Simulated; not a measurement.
**RuS2 (1T sheet): Hubbard U and Hund's J by constrained RPA**

How strongly is the local Coulomb interaction screened in RuS2 (1T sheet)?

Calculated with an electronic-structure code; non-magnetic PBE, then constrained RPA, plane waves, PAW.

## 1. Starting point

The cell holds 3 atoms: 1 Ru and 2 S. Its edges and angles: a = 3.464 Å, b = 3.464 Å, c = 29.617 Å, α = 90.0°, β = 90.0°, γ = 120.0°. Vacuum lies along c.

The structure was relaxed with PBE. The structure was generated from a model, not taken from a measurement. The runs that relaxed it are not among those shown. The program's search for lower electronic states was switched off, so nothing shows that the state found is the lowest. The default PAW set here is soft_2. Its files were made with PBE. The Coulomb interaction is cut off across the vacuum.

## 2. PBE bands and orbital weights

This step: DFT, PBE, plane waves, PAW.

input.yaml

```yaml
crystal:
  lattice:
    - [0.0, 2.44906665, 2.44906665]
    - [2.44906665, -2.44906665, 0.0]
    - [17.09949059, 17.09949059, -17.09949059]
  atoms:
    - { symbol: Ru, position: [0.0, 0.0, 0.3192165679] }
    - { symbol: S, position: [0.3333333333, 0.6666666667, 0.3623002021] }
    - { symbol: S, position: [0.6666666667, 0.3333333333, 0.2761329337] }
  periodic: [true, true, false]
kpoints:
  mp_grid: { grid: [9, 9, 1] }
  band_path:
    path:
      - [0.0, 0.0, 0.0]
      - [0.5, 0.0, 0.0]
      - [0.33333333, 0.33333333, 0.0]
      - [0.0, 0.0, 0.0]
    npoints: 10
hamiltonian:
  xc: pbe
scf:
  occupations: { method: gaussian, width: 0.08 }
  n_extra_bands: 19
  max_iter: 150
  lower_state_search: "off"
output:
  eigenvalues: true
  forces: true
  stress: true
  fatbands: true
  write_density: true
  write_potential: true
  elf: true
  volumetric_format: npy
```

On the command line:

```sh
> dft run input.yaml --threads 8 --pin off --max-ram 14745MiB --backend cpu --events-out ev --progress --plain --runs-dir out
```

Numbers of over 12 decimals in the logs are rounded to 6 here.

Log:

```text
scf.n_extra_bands = 19 over 14 filled bands (N_el = 28.0): the run solves 33 bands
Engine: dft, aarch64-unknown-linux-gnu
Pseudopotentials: kind: paw
Pseudopotential: Ru, paw, valence charge 16, recommended cutoff 420 eV (normal), Ru.paw
Pseudopotential: S, paw, valence charge 6, recommended cutoff 420 eV (normal), S.paw
Functional definition: PBE
  parameter kappa = 0.804
  parameter beta = 0.066725
  exchange = pbe_x(kappa = kappa, mu = beta*pi^2/3)
  correlation = pbe_c(beta = beta)
Crystal: 3 atoms, lattice volume = 307.685 Å³
Basis set: ecut = 420 eV, 6009 PW (Γ), exchange–correlation on 48×48×400 points (8 copies of the dense FFT grid, shifted against one another)
Bands: 33, of which v1, the nominal top of the filled ones, is band 14 counted from 1 (13 counted from 0)
Symmetry: 12 space group operations
Space group: P-3m1 (ITA 164), of the structure as read, at distance tolerance 6.8e-5 Å
k-points: 12 of 81
Non-local potential: Ru, projectors of the file, l = 0: 3, l = 1: 2, l = 2: 2, l = 3: 1
Non-local potential: S, projectors of the file, l = 0: 2, l = 1: 2, l = 2: 2
PAW form: soft (Blöchl's): semilocal exchange-correlation on the pseudo side does not see the compensation charge
PAW one-centre angular grid: Ru, 590 points (default); XC on 64 Gauss nodes
PAW one-centre angular grid: S, 110 points (default); XC on 64 Gauss nodes
Initial density: superposition of atomic densities (neutral atoms: chi_scale 0, normalization atom), corrected by the library's trained network
Initial wavefunctions: pseudopotential atomic-orbital guess
Functional: x = pbe(κ = 0.804, μ = 0.219515), c = pbe(β = 0.066725)
SCF iter   1: F=—  HF=-7683.227329 eV  |F-HF|=—  |Δ(HF+E_count)|=         —  Δρ=1.65e-3  dr2=1.23e-2  ethr=1.77e-3  ⟨swp⟩=11.0  Hψ=3057  notcnv=0  defer=114
preconditioner: auto → LDOS  [insulator: Δε(μ)=0.128 eV  Ē_g=13.196 eV  σ=0.080 eV  W_gap=0.55  n_scr=16 (ndim 8)  ℏωp=9.5 eV  f_vac=0.784  D(μ)=6.53/eV (n_scr^D=18)  ε∞_Penn≈1.5  β→1.0]
SCF iter   2: F=—  HF=-7683.227620 eV  |F-HF|=—  |Δ(HF+E_count)|=   2.91e-4  Δρ=1.14e-3  dr2=2.46e-3  ethr=4.39e-5  ⟨swp⟩=3.8  Hψ=888  notcnv=0  defer=139
SCF iter   3: F=—  HF=-7683.227222 eV  |F-HF|=—  |Δ(HF+E_count)|=   3.98e-4  Δρ=3.81e-4  dr2=8.08e-4  ethr=8.78e-6  ⟨swp⟩=3.2  Hψ=566  notcnv=0  defer=139
SCF iter   4: F=—  HF=-7683.227309 eV  |F-HF|=—  |Δ(HF+E_count)|=   8.73e-5  Δρ=2.59e-4  dr2=4.10e-4  ethr=2.89e-6  ⟨swp⟩=1.2  Hψ=290  notcnv=0  defer=139
SCF iter   5: F=—  HF=-7683.227311 eV  |F-HF|=—  |Δ(HF+E_count)|=   2.17e-6  Δρ=7.84e-5  dr2=3.40e-5  ethr=1.46e-6  ⟨swp⟩=1.9  Hψ=329  notcnv=0  defer=139
SCF iter   6: F=—  HF=-7683.227227 eV  |F-HF|=—  |Δ(HF+E_count)|=   8.45e-5  Δρ=1.81e-5  dr2=7.38e-7  ethr=1.21e-7  ⟨swp⟩=2.7  Hψ=486  notcnv=0  defer=139
iter 7 met the thresholds in force, and the SCF goes on: an eigenvalue changes by 28.51 meV, over its tolerance of 10.00 meV (output.eigenvalues, Limitations)
SCF iter   7: F=-7683.227230 eV  HF=-7683.227229 eV  |F-HF|=5.99e-7  |Δ(HF+E_count)|=   2.41e-6  Δρ=4.77e-6  dr2=7.70e-8  ethr=3.57e-10  ⟨swp⟩=30.2  Hψ=5382  notcnv=0
SCF iter   8: F=-7683.227230 eV  HF=-7683.227230 eV  |F-HF|=9.63e-9  |Δ(HF+E_count)|=   6.08e-7  Δρ=1.94e-6  dr2=1.31e-8  ethr=2.75e-10  ⟨swp⟩=18.8  Hψ=3276  notcnv=0
SCF 1 converged in 8 iterations: F = -7683.227230 eV  dr2 = 1.31e-8
  greatest PAW one-centre occupation: 0.998 electrons in one spin orbital (limit 2), on the Ru atom at site 0 (counted from 0), in its partial waves of l = 0
NSCF: frozen V_eff on 31 k-points
WARN: The input density's exchange-correlation potential varies sharply where the density is thin. Do not read a vacuum level from v_tot or v_xc, or from such a field of the output density. On a cell that repeats whose density bears no net charge and no dipole along the vacuum's axis use v_es (v_loc + v_h of the components); under efield.dipole_correction with no amplitude use v_es + v_field, which holds any external [...]
SCF converged after 8 iterations
an eigenvalue changed by more than its tolerance at an iteration that met the thresholds in force, so the SCF went on 1 time: the last check found none over its tolerance
Free energy (F): -7683.227230 eV
Harris-Foulkes:  -7683.227230 eV  (|F-HF|=9.63e-9)
Internal energy: -7683.206211 eV  (E = F + TS)
E sigma→0 (E₀):  -7683.216720 eV
Entropy (-TS):   -0.021019 eV (-7.006 meV/atom)
Fermi energy:    -5.585241 eV
--- Per-component energies (eV) ---
  E_band       = -658.048337
  E_kinetic    = 725.850994
  E_local      = -45038.073774  (includes V_loc(G=0)·N_el)
  E_nonlocal   = 401.364941
  E_hartree    = 21948.169473
  E_xc         = -382.929083
  E_vxc        = -411.621749  (∫ρ·V_xc dr)
  E_paw        = -4661.598017  (= ΣΔE_a)
  E_vpaw       = -231.916967  (= ΣTr[D̂ρ^β])
  E_aug_tail   = -0.000180  (compensation charges beyond the density's cutoff)
  E_ewald      = 19324.009436
  E_smearing   = -0.021019  (= −TS)
  E_closure    = 0.000000  (closes the sum)
  Σ components = -7683.227230   (vs F -7683.227230, Δ=0.00e0)
--- Forces (eV/Å), atoms counted from 1 ---
  atom   1  Ru     0.00000000     0.00000000     0.00000000
  atom   2  S     -0.00030439    -0.00030439     0.00030439
  atom   3  S      0.00030439     0.00030439    -0.00030439
  max |Σ_I F_I| component: 0.00e0 eV/Å
--- 2D stress c σ (N/m, compression-positive) ---
        0.000074      -0.000037       0.000037
       -0.000037       0.000074       0.000037
        0.000037       0.000037       0.000074
  P = ½ c Tr σ = 0.0001 N/m
--- Band table (eV; the first three rows and the last of 12) ---
  k-point 0: bands = [... 10 lower, -7.3971, -6.9535, -6.0743, -6.0743, -5.7128, -2.2323, -2.2323, -0.5733 (-0.5746°), ... 15 higher]
  k-point 1: bands = [... 10 lower, -7.6935, -6.6896, -6.4728, -5.7941, -5.3642, -2.8709, -2.4147, -0.3180 (-0.3197°), ... 15 higher]
  k-point 2: bands = [... 10 lower, -8.0608, -6.7625, -6.4325, -5.5628, -5.2355, -3.5054, -2.6430, 0.2710 (0.2696°), ... 15 higher]
  k-point 11: bands = [... 10 lower, -8.8316, -8.2887, -6.8613, -5.5676, -5.5676, -3.1515, -3.1515, 2.1094, ... 15 higher]
  ° read free of the cell's end (the report's vacuum.weakly_bound_levels)
```

It took 6.1 s on 8 threads of Arm Neoverse V1, shared host; peak memory 0.78 GiB; 39 s of CPU time.

Reading the cycles: dr2 is the Hartree energy of the density residual (eV), the measure of convergence; HF is the Harris–Foulkes estimate of the energy, which meets the free energy F at convergence.

Electronic bands along the path, in eV, zero at the Fermi level:

```
  point  band 11  band 12  band 13  band 14  band 15  band 16  band 17  band 18
      Γ    -1.81    -1.37    -0.49    -0.49    -0.13     3.35     3.35     5.01
halfway    -2.52    -1.25    -0.90     0.00     0.32     2.11     2.93     6.00
      M    -2.05    -1.98    -1.37    -0.84    -0.35     3.17     3.35     6.29
halfway    -3.17    -2.25    -1.11    -0.46    -0.07     2.47     3.08     7.05
      K    -3.25    -2.70    -1.28     0.02     0.02     2.43     2.43     7.69
halfway    -3.29    -1.10    -1.03     0.15     0.16     2.21     2.55     6.42
      Γ    -1.81    -1.37    -0.49    -0.49    -0.13     3.35     3.35     5.01
```

Of the projections kept (Ru 4d, S 3p), the largest for each band there; the rest of the weight can lie on other orbitals:

```
point     band 11    band 12     band 13     band 14     band 15    band 16     band 17    band 18
    Γ  Ru 4d 0.98  S 3p 0.99   S 3p 0.99   S 3p 0.99  Ru 4d 0.60  S 3p 0.63   S 3p 0.63  S 3p 0.02
    M   S 3p 0.97  S 3p 0.98  Ru 4d 0.75  Ru 4d 1.00  Ru 4d 0.80  S 3p 0.60  Ru 4d 0.44  S 3p 0.12
    K   S 3p 0.54  S 3p 0.98  Ru 4d 0.94  Ru 4d 0.65  Ru 4d 0.65  S 3p 0.45   S 3p 0.45  S 3p 0.10
    Γ  Ru 4d 0.98  S 3p 0.99   S 3p 0.99   S 3p 0.99  Ru 4d 0.60  S 3p 0.63   S 3p 0.63  S 3p 0.02
```

ELF in the ca plane at fractional y = 0.000, with atoms of Ru within 0.2 Å of it. It is the smooth field of the valence electrons, not physical close to the nuclei.

Values, 5 rows by 16 columns, each cell a mean:
```
0.00 0.00 0.00 0.00 0.00 0.00 0.06 0.24 0.54 0.43 0.18 0.03 0.00 0.00 0.00 0.00
0.00 0.00 0.00 0.00 0.00 0.05 0.37 0.56 0.28 0.38 0.56 0.22 0.02 0.00 0.00 0.00
0.00 0.00 0.00 0.00 0.00 0.11 0.56 0.70 0.31 0.50 0.71 0.38 0.04 0.00 0.00 0.00
0.00 0.00 0.00 0.00 0.00 0.03 0.25 0.45 0.33 0.34 0.44 0.14 0.01 0.00 0.00 0.00
0.00 0.00 0.00 0.00 0.00 0.00 0.04 0.22 0.54 0.48 0.14 0.01 0.00 0.00 0.00 0.00
```
Columns run along c (16.0 Å, from fractional 0.03 to 0.57 of the cell), rows up along a (3.5 Å). Atoms in or near the plane, at fractional coordinates: Ru at (0.32, 0.00).

Valence density in the ca plane at fractional y = 0.000, with atoms of Ru within 0.2 Å of it. It is the smooth field of the valence electrons, not physical close to the nuclei.

Values in units of 1e0 e/Å³, 5 rows by 16 columns, each cell a mean:
```
0.0 0.0 0.0 0.0 0.0 0.0 0.0 0.3 4.8 2.5 0.1 0.0 0.0 0.0 0.0 0.0
0.0 0.0 0.0 0.0 0.0 0.0 0.1 0.3 0.5 0.4 0.2 0.0 0.0 0.0 0.0 0.0
0.0 0.0 0.0 0.0 0.0 0.0 0.1 0.4 0.3 0.3 0.3 0.0 0.0 0.0 0.0 0.0
0.0 0.0 0.0 0.0 0.0 0.0 0.1 0.3 1.1 0.7 0.2 0.0 0.0 0.0 0.0 0.0
0.0 0.0 0.0 0.0 0.0 0.0 0.0 0.3 6.3 3.3 0.1 0.0 0.0 0.0 0.0 0.0
```
Columns run along c (16.0 Å, from fractional 0.03 to 0.57 of the cell), rows up along a (3.5 Å). Atoms in or near the plane, at fractional coordinates: Ru at (0.32, 0.00).

## 3. Constrained RPA: Ru t2g + anion p, bands v8 to c1, 6×6×1 mesh, medium accuracy

Constrained RPA screens the interaction with every transition except those inside the target bands, which a later many-body model would treat itself.

This step: constrained RPA on PBE, plane waves, PAW.

input.yaml, the sections that differ from step 2:

```yaml
kpoints:
  mp_grid: { grid: [9, 9, 1] }
output:
  crpa:
    kmesh: [6, 6, 1]
    target_bands: [v8, c1]
    projections:
      - { species: Ru, l: d, shell: 4, orbitals: [dxz, dyz, dxy] }
      - { species: S, l: p, shell: 3 }
  local_orbitals:
    kmesh: [12, 12, 1]
    orbitals:
      - { species: Ru, l: d, shell: 4, orbitals: [dxz, dyz, dxy] }
      - { species: S, l: p, shell: 3 }
    window: { bands: [v8, c1] }
    seedname: lo
# crystal, hamiltonian, scf: as in step 2
```

Log:

```text
[...]
Crystal: 3 atoms, lattice volume = 307.685 Å³
Basis set: ecut = 420 eV, 6009 PW (Γ)
Bands: 33, of which v1, the nominal top of the filled ones, is band 14 counted from 1 (13 counted from 0)
Symmetry: 12 space group operations
[...]
k-points: 12 of 81
[...]
SCF iter   1: F=—  HF=-7683.227229 eV  |F-HF|=—  |Δ(HF+E_count)|=         —  Δρ=1.66e-3  dr2=1.23e-2  ethr=1.77e-3  ⟨swp⟩=11.0  Hψ=3057  notcnv=0  defer=114
[...]
SCF iter   7: F=-7683.227259 eV  HF=-7683.227259 eV  |F-HF|=3.36e-7  |Δ(HF+E_count)|=   2.61e-6  Δρ=4.68e-6  dr2=7.52e-8  ethr=3.57e-10  ⟨swp⟩=18.8  Hψ=3654  notcnv=0
SCF 1 converged in 7 iterations: F = -7683.227259 eV  dr2 = 7.52e-8
[...]
NSCF: frozen V_eff on 22 k-points
[...]
cRPA screening: q 1/36
cRPA screening: q 2/36
cRPA screening: q 6/36 (q-point 3)
cRPA screening: q 10/36 (q-point 4)
cRPA screening: q 12/36 (q-point 8)
cRPA screening: q 14/36 (q-point 9)
cRPA screening: q 18/36 (q-point 10)
cRPA screening: q 22/36 (q-point 11)
cRPA screening: q 26/36 (q-point 12)
cRPA screening: q 28/36 (q-point 15)
cRPA screening: q 30/36 (q-point 16)
cRPA screening: q 34/36 (q-point 17)
cRPA screening: q 36/36 (q-point 22)
SCF converged after 7 iterations
Free energy (F): -7683.227259 eV
[...]
Internal energy: -7683.206239 eV  (E = F + TS)
E sigma→0 (E₀):  -7683.216749 eV
Entropy (-TS):   -0.021019 eV (-7.006 meV/atom)
Fermi energy:    -5.584842 eV
[...]
--- Band table (eV; the first three rows and the last of 12) ---
  k-point 0: bands = [... 10 lower, -7.3967, -6.9531, -6.0739, -6.0739, -5.7124, -2.2320, -2.2320, -0.5737, ... 15 higher]
  k-point 1: bands = [... 10 lower, -7.6930, -6.6891, -6.4724, -5.7937, -5.3638, -2.8705, -2.4143, -0.3191, ... 15 higher]
  k-point 2: bands = [... 10 lower, -8.0604, -6.7621, -6.4321, -5.5624, -5.2351, -3.5050, -2.6427, 0.2703, ... 15 higher]
  k-point 11: bands = [... 10 lower, -8.8312, -8.2883, -6.8609, -5.5672, -5.5672, -3.1511, -3.1511, 2.1100, ... 15 higher]
  the weakly bound empty levels are not read free of the cell's end (no_gap_told)
--- cRPA (band scheme, projected local orbitals): target bands 7..15 (1-based), 9 Wannier function(s), 6×6×1 mesh, 30 bands' worth read of 35 solved, ecut_chi 136.0 eV, v(q+G=0) probe_charge, pair densities all_electron ---
  χ-basis size per q: N_G = 1095..1143
  window electrons = 16.0000, filled by tetrahedron_uncorrected; constrained ε̄⁻¹(q = 0, 0) head = 0.617352; min gauge Gram eig = 0.3245
  Kanamori averages over each shell's own Wannier functions (sites counted from 0, functions from 1):
  Each shell's averages of U are screened by what lies outside the whole window alone: parameters of one model of all the shells.
    Site 0, 4D, 3 of 5 d orbitals (Wannier functions 1, 2, 3; wannier90's mr 2, 3, 5):
      screened: U = 4.0293 eV, U' = 3.1359 eV, J = 0.4340 eV
      screened, to within: U = 1.4e-2 eV, U' = 1.4e-2 eV, J = 7.2e-4 eV
      bare: V = 15.1552 eV, V' = 13.9240 eV, J = 0.6020 eV
    Site 1, 3P, 3 of 3 p orbitals (Wannier functions 4, 5, 6; wannier90's mr 1, 2, 3):
      screened: U = 3.8013 eV, U' = 2.9079 eV, J = 0.3386 eV
      screened, to within: U = 6.3e-3 eV, U' = 6.3e-3 eV, J = 6.9e-4 eV
      bare: V = 11.4896 eV, V' = 9.8241 eV, J = 0.5645 eV
    Site 2, 3P, 3 of 3 p orbitals (Wannier functions 7, 8, 9; wannier90's mr 1, 2, 3):
      screened: U = 3.8013 eV, U' = 2.9079 eV, J = 0.3386 eV
      screened, to within: U = 6.3e-3 eV, U' = 6.3e-3 eV, J = 6.9e-4 eV
      bare: V = 11.4896 eV, V' = 9.8241 eV, J = 0.5645 eV
  Hermiticity witness max|P − P†| over intra, direct and exchange elements: 1.42e-14 eV (screened), 8.92e-16 eV (bare)
  Reality witness max|Im| over intra, direct and exchange elements: 4.68e-12 eV (screened), 1.12e-11 eV (bare)
```

Wall time 2.8 min (8 threads); peak memory 2.7 GiB.

Numbers from this step:

```yaml
u: 4.029 eV
u_prime_inter_orbital: 3.136 eV
j: 0.4340 eV
bare_v: 15.16 eV
bare_j: 0.6020 eV
stated_bound_on_u: 0.01302 eV
u_over_bare_v: 0.2659
electrons_in_the_window: 16.00
head_of_the_constrained_inverse_dielectric_matrix: 0.6174
least_eigenvalue_of_the_projection_s_overlap: 0.3245
target_functions: 9
bands_in_the_sums: 30
r_m_s_miss_of_the_model_bands: 6.33e-4 eV
width_of_the_target_bands: 6.447 eV
weight_of_the_projected_orbitals_in_the_window: 0.9551
```

On the Ru t2g shell, screening brings the on-site interaction from 15.2 eV down to U = 4.03 eV.

Kanamori averages over each shell's functions. Crpa shells, by row:

```
site  element  shell  orbitals  U (eV)  U' (eV)  J (eV)  bare V (eV)  bare V' (eV)  bare J (eV)  bound on U (eV)
   1       Ru     4D         3   4.029    3.136   0.434        15.16         13.92        0.602          0.01302
   2        S     3P         3   3.801    2.908  0.3386        11.49         9.824       0.5645         0.006217
   3        S     3P         3   3.801    2.908  0.3386        11.49         9.824       0.5645         0.006217
```

Density-density elements U_iijj, eV. U matrix, by row:

```
orbital  Ru1 dxz  Ru1 dyz  Ru1 dxy  S2 pz  S2 px  S2 py  S3 pz  S3 px  S3 py
Ru1 dxz    4.029    3.136    3.136  1.758  2.271  1.714  2.271  1.758  1.714
Ru1 dyz    3.136    4.029    3.136  1.614   1.99  1.614  2.271  1.714  1.758
Ru1 dxy    3.136    3.136    4.029  1.714  2.271  1.758   1.99  1.614  1.614
  S2 pz    1.758    1.614    1.714  3.801  2.908  2.908  1.575  1.681  1.476
  S2 px    2.271     1.99    2.271  2.908  3.801  2.908  1.681  1.575  1.476
  S2 py    1.714    1.614    1.758  2.908  2.908  3.801  1.476  1.476  1.376
  S3 pz    2.271    2.271     1.99  1.575  1.681  1.476  3.801  2.908  2.908
  S3 px    1.758    1.714    1.614  1.681  1.575  1.476  2.908  3.801  2.908
  S3 py    1.714    1.758    1.614  1.476  1.476  1.376  2.908  2.908  3.801
```

Exchange elements U_ijji, eV. J matrix, by row:

```
orbital  Ru1 dxz  Ru1 dyz  Ru1 dxy  S2 pz  S2 px  S2 py  S3 pz  S3 px  S3 py
Ru1 dxz        -    0.434    0.434  0.031  0.155  0.007  0.155  0.031  0.007
Ru1 dyz    0.434        -    0.434  0.003  0.079  0.003  0.155  0.007  0.031
Ru1 dxy    0.434    0.434        -  0.007  0.155  0.031  0.079  0.003  0.003
  S2 pz    0.031    0.003    0.007      -  0.339  0.339  0.007   0.03  0.002
  S2 px    0.155    0.079    0.155  0.339      -  0.339   0.03  0.007  0.002
  S2 py    0.007    0.003    0.031  0.339  0.339      -  0.002  0.002  0.001
  S3 pz    0.155    0.155    0.079  0.007   0.03  0.002      -  0.339  0.339
  S3 px    0.031    0.007    0.003   0.03  0.007  0.002  0.339      -  0.339
  S3 py    0.007    0.031    0.003  0.002  0.002  0.001  0.339  0.339      -
```

Projected local orbitals of the target window. The electronic bands at the labelled points (eV, zero at the Fermi level; # counts the bands kept):

```
  point     #5     #6     #7     #8     #9
      Γ  -1.81  -1.37  -0.49  -0.49  -0.13
halfway  -2.52  -1.25  -0.90   0.00   0.32
      M  -2.05  -1.98  -1.37  -0.84  -0.35
halfway  -3.17  -2.25  -1.11  -0.46  -0.07
      K  -3.25  -2.70  -1.28   0.02   0.02
halfway  -3.29  -1.10  -1.03   0.15   0.16
      Γ  -1.81  -1.37  -0.49  -0.49  -0.13
```

The same for Kohn-Sham, solved directly:

```
point     #5     #6     #7     #8     #9
    Γ  -1.81  -1.37  -0.49  -0.49  -0.13
    M  -2.05  -1.98  -1.37  -0.84  -0.35
    K  -3.25  -2.70  -1.28   0.02   0.02
    Γ  -1.81  -1.37  -0.49  -0.49  -0.13
```

The first set of electronic bands as a text plot (rows in eV):

```
    0.2 |   **********                     ******************
    0.0 |***  ************        ***********     **  *****  ****
   -0.3 | ****        **  ********  **       **            *****
   -0.6 |***            **      ****           ***           ****
   -0.9 |   ********      ******             *******  *******
   -1.1 |   **************     *********   **       *********
   -1.4 |***        **    *****         ***       **         ****
   -1.7 |             **
   -1.9 |***            ********               ***           ****
   -2.2 |   ****        ****  * ****         **            **
   -2.5 |       ********       *    ****   **
   -2.7 |     **                **      ***              **
   -3.0 |                         *                   ***
   -3.3 |       **                 **********       *****
   -3.5 |                           **       *********
   -3.8 |         **  **************              **
   -4.1 |           **        **    *          *****
   -4.3 |             ********       ***     **     **
   -4.6 |       **********    ****      *  **       *******
   -4.9 |*********                ***    **       **     ********
   -5.2 |   ********                 ***************************
   -5.4 |***        ****             ***     **                 *
   -5.7 |               **         **
   -6.0 |                 *********
         Γ                   M           K                      Γ
```

Onsite levels, by row:

```
orbital  level less Fermi level (eV)
Ru1 dxz                       -1.672
Ru1 dyz                       -1.672
Ru1 dxy                       -1.672
  S2 pz                       -3.134
  S2 px                       -3.134
  S2 py                       -3.134
  S3 pz                       -3.134
  S3 px                       -3.134
  S3 py                       -3.134
```

Largest distinct elements between sites. Hoppings, by row:

```
   from       to    cell  distance (Å)   t (eV)
  S2 pz    S3 pz   1 1 0         4.744    1.011
Ru1 dyz    S3 py   0 0 0         2.372  -0.8287
  S2 pz    S3 pz   0 1 0         3.242   0.3643
Ru1 dxy  Ru1 dxy   0 1 0         3.464  -0.3517
  S2 py    S2 py   0 1 0         3.464   0.2103
  S3 pz    S3 px   1 1 0         3.464    0.207
  S3 pz  Ru1 dyz   0 0 0         2.372   0.1446
  S2 py  Ru1 dxy   0 2 0         5.442   0.1235
  S2 py    S3 pz   1 1 0         4.744   0.1178
  S3 py  Ru1 dxz  0 -1 0         4.198  -0.0984
Ru1 dyz  Ru1 dyz   0 1 0         3.464   0.0895
  S3 py    S2 py   0 0 0         3.242  -0.0872
```

(Part 1 of 2 ends here.)

[Paths, hosts, dates, memory and timing lines, banners, echoed tables and standing remarks are left out of the program output.]

[Logs are printed without paths, hosts, clocks, repeated set-up lines and the standing remarks that a program may print on its own settings, such as how far it seeks lower states.]

[Runs of the session that timed out or met a known fault of the program may be left out.]

[Hosts, paths, dates, database ids (printed as entryN), source tags and the programs' standing remarks are cut or masked in the printed files.]
